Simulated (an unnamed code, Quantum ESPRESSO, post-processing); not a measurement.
Computed results, one entry a study.

H₂ in line between two Pt chains: ballistic transmission. The cell holds 16 atoms: 14 Pt and 2 H. Its edges and angles: a = 7.500 Å, b = 7.500 Å, c = 34.956 Å, α = 90.0°, β = 90.0°, γ = 90.0°. Regions: left lead, 7 atoms (7 Pt); channel, 2 atoms (2 H); right lead, 7 atoms (7 Pt). Vacuum lies along a and b. The structure is stacked along c, and the current runs across the ab planes. The calculation used plane-wave DFT, PBE, GBRV ultrasoft pseudopotentials (and 3 further levels or steps) in Quantum ESPRESSO 7.5, the unnamed code and post-processing, with cutoff 34 Ry, smearing, Marzari-Vanderbilt smearing, smearing width 0.01 Ry, SCF threshold 1.00e-7 Ry, gbrv-pbe-1.5 potentials, 1×1×3 k-mesh in one of its runs. The conductance from T at the Fermi level, a cell (G₀ = 2e²/h) is 1.41 G₀, the lead channels per spin are 4.00 and the the same conductance by the unnamed code is 1.34 G₀. The junction conducts 1.41 G₀ a cell at the Fermi level (PBE, GBRV ultrasoft). At the Fermi level the junction passes 35 % of what the leads offer. The program's warnings: large negative density. The geometry is as built, not relaxed, and the leads are short. The chain ran without spin polarisation; chains of d metals can be magnetic. Spin-orbit coupling is left out; depending on the atoms that carry the levels of interest, it can split and shift them by tenths of an eV to an eV or more.

Measured cost of this study's runs, whether or not they are used above (PBE, HPt7, 16 atoms), on shared hosts:

| program | run | k-mesh | cutoff | hardware | wall time |
| --- | --- | --- | --- | --- | --- |
| unnamed code | SCF and transmission | 1×1×4 | 420 eV | 8 threads of Arm Neoverse V2 | 36 s |

Each time is that of one step. Some steps read the files of earlier runs, which need not all be listed here.

[Hosts, paths, dates, database ids (printed as entryN), source tags and the programs' standing remarks are cut or masked in the printed files.]

[Maps of the electrostatic potential energy from the unnamed code leave out the sawtooth potential of an applied field or a dipole correction, so their vacuum need not be flat; planar profiles and work functions include it.]
